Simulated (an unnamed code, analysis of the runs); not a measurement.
# Scatterers in a linear In chain, part 2 of 3

Which defect blocks the current most, and in which spin?

unnamed code; DFT PBE, plane waves, PAW; relaxation of a chain's period (the session's first sound run).

So far, transmission at the energy nearest the Fermi level, one spin: step 5 (transmission between the leads, 13 atoms, defect Li placed …) 1.38.

## Step 6: Landauer integrals, 13 atoms

This step: Landauer integrals over the computed T(E), interpolated linearly between its energies (analysis of the runs above).

Conductance and thermopower are moments of T(E) over the thermal window; sliding the window along E stands for a gate that leaves T(E) rigid.

Numbers from this step:

```yaml
conductance_at_300_k_interpolated_from_t_e: 1.403 G₀
thermopower_at_300_k: -1.954 μV/K
lorenz_number_over_l0: 0.9982
```

T(E) held rigid; rough near sharp steps of T(E). Conductance at 300 K against shift of the leads' level:

shift of the leads' level (eV), log10 conductance at 300 K (G₀) and a bar from the least value:
```
    -1.30       -2.1 
    -1.20       -1.8 #####
    -0.90       -1.8 ####
    -0.80       -1.2 ############
    -0.70       -0.8 ################
    -0.65       -0.6 ##################
    -0.55       -0.4 #####################
    -0.45       -0.4 #####################
    -0.35       -0.6 ##################
    -0.25       -0.8 ################
    -0.15        0.0 #########################
    -0.05        0.1 ###########################
     0.05        0.2 ###########################
     0.15        0.2 ############################
     0.25        0.2 ############################
     0.30        0.3 ############################
     0.40        0.3 #############################
     0.50        0.4 ##############################
     0.60        0.4 ##############################
     0.70        0.3 #############################
     0.80        0.2 ############################
     0.90        0.2 ############################
     1.00        0.3 #############################
     1.10        0.3 #############################
     1.20        0.3 #############################
     1.25        0.3 #############################
     1.35        0.3 #############################
     1.45        0.3 #############################
     1.55        0.3 #############################
     1.65        0.3 #############################
```

T(E) held rigid; rough near sharp steps of T(E). The thermopower at 300 K by shift of the leads' level:

| shift of the leads' level (eV) | thermopower at 300 K (μV/K) |
| --- | --- |
| -1.30 | -155 |
| -1.15 | 64.1 |
| -0.85 | -103 |
| -0.70 | -56.7 |
| -0.60 | -33.6 |
| -0.45 | 11.7 |
| -0.30 | 51.7 |
| -0.20 | -136 |
| -0.05 | -4.17 |
| 0.10 | -5.30 |
| 0.20 | -6.97 |
| 0.35 | -9.55 |
| 0.45 | -7.73 |
| 0.60 | 1.02 |
| 0.75 | 17.0 |
| 0.85 | -3.69 |
| 1.00 | -8.08 |
| 1.15 | 0.352 |
| 1.25 | 2.29 |
| 1.40 | 2.26 |
| 1.50 | 1.39 |
| 1.65 | -0.0199 |

The two levels move by half the bias each and T(E) is held rigid. Table of current from the zero-bias T(E) by bias:

| bias (V) | current from the zero-bias T(E) (μA) |
| --- | --- |
| 0.000 | 0 |
| 0.100 | 10.9 |
| 0.200 | 21.8 |
| 0.300 | 32.2 |
| 0.400 | 40.9 |
| 0.500 | 48.3 |
| 0.600 | 55.5 |
| 0.700 | 63.4 |
| 0.800 | 72.2 |
| 0.900 | 82.0 |
| 1.000 | 92.3 |
| 1.100 | 103 |
| 1.200 | 114 |
| 1.300 | 124 |
| 1.400 | 133 |
| 1.500 | 142 |
| 1.600 | 149 |
| 1.700 | 155 |
| 1.800 | 162 |
| 1.900 | 169 |
| 2.000 | 177 |

By hand, Mott's formula: S = −(π²k²T/3e) d ln T/dE, and π²k²T/3e = 7.33 μV/K × eV at 300 K. The computed T is 1.44 at -0.075 eV and 1.43 at +0.065 eV, so d ln T/dE ≈ -0.00916 per eV and S ≈ 0.0672 μV/K, against -1.95 from the integrals. The signs differ: ln T is not straight over the thermal window, so the sign is not firm.

The thermopower is -1.95 μV/K. The Lorenz ratio is 1.00, where the Wiedemann-Franz law gives 1. Moving the level by up to 0.1 eV either way gives -22 to -2.0 μV/K.

## Step 7: Relaxing the junction, 14 atoms, defect CC set into the chain

This step: DFT PBE, plane waves, PAW; relaxation of a junction in a chain, ends held (unnamed code).

System of this step: linear In chain, CC set into the chain. The cell holds 14 atoms: 12 In and 2 C. Cell: a = 7.500 Å, b = 7.500 Å, c = 37.478 Å, α = 90.0°, β = 90.0°, γ = 90.0°. Regions: held atoms, 7 atoms (7 In); free atoms, 7 atoms (5 In and 2 C). Vacuum lies along a and b. The structure's axis is c.

7 atoms at the defect are free to relax, while 7 stay where the perfect chain has them, so that the ends still repeat as a lead.

File input.yaml:

```yaml
crystal:
  lattice:
    - [7.5, 0.0, 0.0]
    - [0.0, 7.5, 0.0]
    - [0.0, 0.0, 37.4780662114]
  atoms:
    - { symbol: In, position: [0.5, 0.5, 0.0] }
    - { symbol: In, position: [0.5, 0.5, 0.077172396] }
    - { symbol: In, position: [0.5, 0.5, 0.154344793] }
    - { symbol: In, position: [0.5, 0.5, 0.231517189] }
    - { symbol: In, position: [0.5, 0.5, 0.308689586] }
    - { symbol: In, position: [0.5, 0.5, 0.385861982] }
    - { symbol: In, position: [0.5, 0.5, 0.463034379] }
    - { symbol: In, position: [0.5, 0.5, 0.614138018] }
    - { symbol: In, position: [0.5, 0.5, 0.691310414] }
    - { symbol: In, position: [0.5, 0.5, 0.768482811] }
    - { symbol: In, position: [0.5, 0.5, 0.845655207] }
    - { symbol: In, position: [0.5, 0.5, 0.922827604] }
    - { symbol: C, position: [0.5, 0.5, 0.518293366] }
    - { symbol: C, position: [0.5, 0.5, 0.552179853] }
kpoints:
  mp_grid: { grid: [1, 1, 2] }
scf:
  occupations: { method: fermi_dirac, width: 0.05 }
hamiltonian:
  xc: pbe
relax:
  constraints: [{ sites: [0, 1, 2, 3, 9, 10, 11] }]
  f_tol: 0.03
  max_steps: 40
```

Run with:

```sh
$ dft run input.yaml --threads 4 --pin off --max-ram 8192MiB --backend cpu --events-out ev --progress --plain --runs-dir out
```

It took 22 s on 4 threads of Intel Xeon Platinum 8488C (Sapphire Rapids), shared host; peak memory 2.6 GiB; 79 s of CPU time.

Step by step:

| step | energy less that of the first step (eV) | largest force component (eV/Å) |
| --- | --- | --- |
| 1 | 0.0000 | 2.4380 |
| 2 | -0.1704 | 0.6565 |
| 3 | -0.1782 | 0.0695 |
| 4 | -0.1788 | 0.0276 |

The run keeps the 8 symmetry operations that it works with, so distortions that break them were not tested.

The atoms that moved most (Å):

| atom | dx | dy | dz | length |
| --- | --- | --- | --- | --- |
| In8 | 0.000 | 0.000 | -0.116 | 0.116 |
| C13 | 0.000 | 0.000 | 0.098 | 0.098 |
| C14 | 0.000 | 0.000 | 0.071 | 0.071 |
| In7 | 0.000 | 0.000 | 0.040 | 0.040 |
| In9 | 0.000 | 0.000 | -0.030 | 0.030 |
| In5 | 0.000 | 0.000 | -0.012 | 0.012 |

Numbers from this step:

```
energy at zero smearing : -67657.5999 eV
```

The largest force component on a free atom ends at 0.028 eV/Å, under the limit of 0.03. The first C ends nearest to C at 1.24 Å and In at 2.13 Å.

## Step 8: Transmission, 14 atoms, defect CC set into the chain

This step: DFT PBE, plane waves, PAW; transmission of a junction in a chain (unnamed code).

The transmission is computed for this geometry in the same way.

File input.yaml:

```yaml
crystal:
  lattice:
    - [7.5, 0.0, 0.0]
    - [0.0, 7.5, 0.0]
    - [0.0, 0.0, 37.4780662114]
  atoms:
    - { symbol: In, position: [0.5, 0.5, 0.0] }
    - { symbol: In, position: [0.5, 0.5, 0.077172396] }
    - { symbol: In, position: [0.5, 0.5, 0.154344793] }
    - { symbol: In, position: [0.5, 0.5, 0.231517189] }
    - { symbol: In, position: [0.5, 0.5, 0.3083822088] }
    - { symbol: In, position: [0.5, 0.5, 0.3858788772] }
    - { symbol: In, position: [0.5, 0.5, 0.4641060481] }
    - { symbol: In, position: [0.5, 0.5, 0.6110549905] }
    - { symbol: In, position: [0.5, 0.5, 0.6905206003] }
    - { symbol: In, position: [0.5, 0.5, 0.768482811] }
    - { symbol: In, position: [0.5, 0.5, 0.845655207] }
    - { symbol: In, position: [0.5, 0.5, 0.922827604] }
    - { symbol: C, position: [0.5, 0.5, 0.5209090513] }
    - { symbol: C, position: [0.5, 0.5, 0.5540643788] }
kpoints:
  mp_grid: { grid: [1, 1, 4] }
scf:
  occupations: { method: fermi_dirac, width: 0.05 }
hamiltonian:
  xc: pbe
output:
  transmission:
    e_range: [-2, 2]
    de: 0.035
    kmesh: [1, 1]
    reduced_basis: true
    leads: [[11, 0]]
  dos: { projected: true, e_range: [-4, 3] }
  write_potential: true
  write_density: true
  volumetric_format: npy
```

The job ended after 41 s (4 threads; peak memory 2.7 GiB).

Numbers from this step:

| Property | Result |
| --- | --- |
| energy at zero smearing | -67657.6034 eV |
| transmission at the energy nearest the Fermi level, one spin | 1.189 |
| step of the lead's Hamiltonian | 11.7 meV |
| conductance of the junction | 1.154 G₀ |

Table of transmission, one spin by energy, zero at the Fermi level:

energy (eV), transmission, one spin and a bar:
```
    -2.00       0.23 ####
    -1.90       0.24 #####
    -1.79       0.16 ###
    -1.69       0.00 
    -1.58       0.00 
    -1.48       0.00 
    -1.37       0.00 
    -1.23       0.02 
    -1.12       0.04 #
    -1.02       0.05 #
    -0.92       0.06 #
    -0.81       0.07 #
    -0.70       0.07 #
    -0.60       0.07 #
    -0.49       0.07 #
    -0.39       0.07 #
    -0.28       0.07 #
    -0.18       0.10 ##
    -0.07       0.99 ###################
    -0.01       1.19 #######################
     0.07       1.20 #######################
     0.17       1.14 ######################
     0.28       1.12 ######################
     0.38       1.13 ######################
     0.48       1.16 ######################
     0.59       1.21 #######################
     0.69       1.27 ########################
     0.80       1.31 #########################
     0.91       1.36 ##########################
     1.01       1.41 ###########################
     1.11       1.45 ############################
     1.22       1.49 #############################
     1.36       1.53 #############################
     1.47       1.55 ##############################
     1.57       1.56 ##############################
     1.60       1.56 ##############################
     1.68       1.55 ##############################
     1.78       1.53 ##############################
     1.89       1.50 #############################
     1.99       1.45 ############################
```

Table of open channels of the lead, one spin by energy, zero at the Fermi level:

| energy (eV) | open channels of the lead, one spin |
| --- | --- |
| -2.00 | 1 |
| -1.90 | 1 |
| -1.79 | 1 |
| -1.69 | 0 |
| -1.58 | 0 |
| -1.48 | 0 |
| -1.37 | 0 |
| -1.23 | 1 |
| -1.12 | 1 |
| -1.02 | 1 |
| -0.92 | 1 |
| -0.81 | 1 |
| -0.70 | 1 |
| -0.60 | 1 |
| -0.49 | 1 |
| -0.39 | 1 |
| -0.28 | 1 |
| -0.18 | 3 |
| -0.07 | 3 |
| -0.01 | 3 |
| 0.07 | 3 |
| 0.17 | 3 |
| 0.28 | 3 |
| 0.38 | 3 |
| 0.48 | 3 |
| 0.59 | 3 |
| 0.69 | 3 |
| 0.80 | 3 |
| 0.91 | 3 |
| 1.01 | 3 |
| 1.11 | 3 |
| 1.22 | 3 |
| 1.36 | 3 |
| 1.47 | 3 |
| 1.57 | 3 |
| 1.68 | 3 |
| 1.78 | 3 |
| 1.89 | 3 |
| 1.99 | 3 |

Projected DOS an atom over height of the atomic layer and energy from the Fermi level. Layers: In In In In In In In C C In In In In In (hydrogen named only where alone); broadened by a Gaussian of 0.15 eV, since few k-points sample the long cell.

Ten even steps from '_' (0.00 states/eV) to '@' (3.78 states/eV), each cell a mean:
```
::::::::--..--____--::::::::
::..::..--..--____--..--..::
::::::..--..--____--..--..::
----::==--::==____==::--==::
----====::====____====::====
====++====##==____==##====++
++++++++****--____--****++++
::::::::::....____....::::::
____________________________
____________________________
____________________________
____________________________
____________________________
____________________________
__________________..________
____________________________
____________________________
....________..%%%%..________
______________@@@@__________
______________....__________
____________________________
____________________________
```
Columns: height of the atomic layer (Å) from 0 to 34.6 (not evenly spaced); rows upwards: energy from the Fermi level (eV) from -3.98 to 1.47.

The conductance is 1.15 G₀, with 3 channels a spin open in the lead. The lead's Hamiltonian steps by 11.7 meV, which the program lets pass, though it counts in the error estimate.

## Step 9: Conductance and thermopower from T(E), 14 atoms

This step: Landauer integrals over the computed T(E), interpolated linearly between its energies (analysis of the runs above).

This step gave:

```yaml
conductance_at_300_k_interpolated_from_t_e: 1.150 G₀
thermopower_at_300_k: -10.13 μV/K
lorenz_number_over_l0: 0.8881
```

T(E) held rigid; rough near sharp steps of T(E). Conductance at 300 K against shift of the leads' level:

| shift of the leads' level (eV) | conductance at 300 K (G₀) |
| --- | --- |
| -1.25 | 0.0119 |
| -1.15 | 0.0344 |
| -1.10 | 0.0429 |
| -1.00 | 0.0549 |
| -0.95 | 0.0591 |
| -0.85 | 0.0652 |
| -0.80 | 0.0674 |
| -0.70 | 0.0706 |
| -0.60 | 0.0726 |
| -0.55 | 0.0733 |
| -0.45 | 0.0741 |
| -0.40 | 0.0743 |
| -0.30 | 0.0769 |
| -0.25 | 0.0920 |
| -0.15 | 0.416 |
| -0.05 | 1.02 |
| 0.00 | 1.15 |
| 0.10 | 1.18 |
| 0.15 | 1.16 |
| 0.25 | 1.12 |
| 0.30 | 1.12 |
| 0.40 | 1.14 |
| 0.45 | 1.15 |
| 0.55 | 1.19 |
| 0.65 | 1.24 |
| 0.70 | 1.27 |
| 0.80 | 1.31 |
| 0.85 | 1.34 |
| 0.95 | 1.38 |
| 1.00 | 1.40 |
| 1.10 | 1.44 |
| 1.20 | 1.48 |
| 1.25 | 1.49 |
| 1.35 | 1.52 |
| 1.40 | 1.53 |
| 1.50 | 1.55 |
| 1.55 | 1.55 |
| 1.65 | 1.55 |

T(E) held rigid; rough near sharp steps of T(E). Table of thermopower at 300 K by shift of the leads' level:

| shift of the leads' level (eV) | thermopower at 300 K (μV/K) |
| --- | --- |
| -1.25 | -126 |
| -1.15 | -40.6 |
| -1.10 | -25.8 |
| -1.00 | -12.7 |
| -0.95 | -9.42 |
| -0.85 | -5.56 |
| -0.80 | -4.35 |
| -0.70 | -2.66 |
| -0.60 | -1.55 |
| -0.55 | -1.13 |
| -0.45 | -0.515 |
| -0.40 | -0.772 |
| -0.30 | -18.7 |
| -0.25 | -73.0 |
| -0.15 | -106 |
| -0.05 | -27.6 |
| 0.00 | -10.1 |
| 0.10 | 1.78 |
| 0.15 | 2.54 |
| 0.25 | 1.03 |
| 0.30 | -0.0497 |
| 0.40 | -1.78 |
| 0.45 | -2.32 |
| 0.55 | -2.84 |
| 0.65 | -2.86 |
| 0.70 | -2.78 |
| 0.80 | -2.56 |
| 0.85 | -2.45 |
| 0.95 | -2.25 |
| 1.00 | -2.15 |
| 1.10 | -1.95 |
| 1.20 | -1.71 |
| 1.25 | -1.56 |
| 1.35 | -1.19 |
| 1.40 | -0.975 |
| 1.50 | -0.485 |
| 1.55 | -0.212 |
| 1.65 | 0.381 |

The two levels move by half the bias each and T(E) is held rigid. Current from the zero-bias T(E) against bias:

| bias (V) | current from the zero-bias T(E) (μA) |
| --- | --- |
| 0.000 | 0 |
| 0.100 | 8.79 |
| 0.200 | 16.9 |
| 0.300 | 23.7 |
| 0.400 | 29.2 |
| 0.500 | 34.0 |
| 0.600 | 38.7 |
| 0.700 | 43.3 |
| 0.800 | 48.0 |
| 0.900 | 52.7 |
| 1.000 | 57.5 |
| 1.100 | 62.4 |
| 1.200 | 67.3 |
| 1.300 | 72.4 |
| 1.400 | 77.5 |
| 1.500 | 82.8 |
| 1.600 | 88.1 |
| 1.700 | 93.5 |
| 1.800 | 98.9 |
| 1.900 | 104 |
| 2.000 | 110 |

The thermopower is -10.1 μV/K. The Lorenz ratio is 0.89, where the Wiedemann-Franz law gives 1. Moving the level by up to 0.1 eV either way gives -59 to 1.8 μV/K.

## Step 10: Relaxing the junction, 13 atoms, defect F placed at the side, top site

This step: DFT PBE, plane waves, PAW; relaxation of a junction in a chain, ends held (unnamed code).

System of this step: linear In chain, F placed at the side, top site. The cell holds 13 atoms: 12 In and 1 F. Its edges and angles: a = 7.500 Å, b = 7.500 Å, c = 34.707 Å, α = 90.0°, β = 90.0°, γ = 90.0°. Regions: held atoms, 7 atoms (7 In); free atoms, 6 atoms (5 In and 1 F). Vacuum lies along a and b. The structure's axis is c.

File input.yaml:

```yaml
crystal:
  lattice:
    - [7.5, 0.0, 0.0]
    - [0.0, 7.5, 0.0]
    - [0.0, 0.0, 34.7072662114]
  atoms:
    - { symbol: In, position: [0.5, 0.5, 0.0] }
    - { symbol: In, position: [0.5, 0.5, 0.083333333] }
    - { symbol: In, position: [0.5, 0.5, 0.166666667] }
    - { symbol: In, position: [0.5, 0.5, 0.25] }
    - { symbol: In, position: [0.5, 0.5, 0.333333333] }
    - { symbol: In, position: [0.5, 0.5, 0.416666667] }
    - { symbol: In, position: [0.5, 0.5, 0.5] }
    - { symbol: In, position: [0.5, 0.5, 0.583333333] }
    - { symbol: In, position: [0.5, 0.5, 0.666666667] }
    - { symbol: In, position: [0.5, 0.5, 0.75] }
    - { symbol: In, position: [0.5, 0.5, 0.833333333] }
    - { symbol: In, position: [0.5, 0.5, 0.916666667] }
    - { symbol: F, position: [0.5, 0.757373333, 0.5] }
kpoints:
  mp_grid: { grid: [1, 1, 2] }
scf:
  occupations: { method: fermi_dirac, width: 0.05 }
hamiltonian:
  xc: pbe
relax:
  constraints: [{ sites: [0, 1, 2, 3, 9, 10, 11] }]
  f_tol: 0.03
  max_steps: 40
```

Run time: 75 s. Hardware: 4 threads; peak memory 2.5 GiB; 4.7 min of CPU time.

This run has no spin polarisation although its electron count is odd.

Step by step:

| step | energy less that of the first step (eV) | largest force component (eV/Å) |
| --- | --- | --- |
| 1 | 0.0000 | 2.3031 |
| 2 | -0.1605 | 0.6980 |
| 3 | -0.1988 | 0.1075 |
| 4 | -0.2898 | 0.3256 |
| 5 | -0.4073 | 0.3243 |
| 6 | -0.4795 | 0.0801 |
| 7 | -0.5066 | 0.0582 |
| 8 | -0.5243 | 0.1100 |
| 9 | -0.5269 | 0.0187 |
| 10 | -0.5269 | 0.0186 |
| 11 | -0.5276 | 0.0115 |
| 12 | -0.5287 | 0.0130 |
| 13 | -0.5288 | 0.0134 |

The run keeps the 4 symmetry operations that it works with, so distortions that break them were not tested.

The atoms that moved most (Å):

| atom | dx | dy | dz | length |
| --- | --- | --- | --- | --- |
| In9 | 0.000 | -1.228 | 0.200 | 1.244 |
| In5 | 0.000 | -1.228 | -0.200 | 1.244 |
| In8 | 0.000 | -0.116 | 0.241 | 0.267 |
| In6 | 0.000 | -0.116 | -0.241 | 0.267 |
| In7 | 0.000 | -0.185 | 0.000 | 0.185 |
| F13 | 0.000 | -0.048 | 0.000 | 0.048 |

This step gave:

| Item | Value |
| --- | --- |
| energy at zero smearing | -67968.8271 eV |

The largest force component on a free atom ends at 0.013 eV/Å, under the limit of 0.03. F ends nearest to In at 2.07 Å. 2 atoms of the wire itself, hydrogen apart, moved by over 0.45 Å, up to 1.24 Å.

(Continued in part 3 of 3.)

[Logs are printed without paths, hosts, clocks, repeated set-up lines and the standing remarks that a program may print on its own settings, such as how far it seeks lower states.]

[Hosts, paths, dates, database ids (printed as entryN), source tags and the programs' standing remarks are cut or masked in the printed files.]
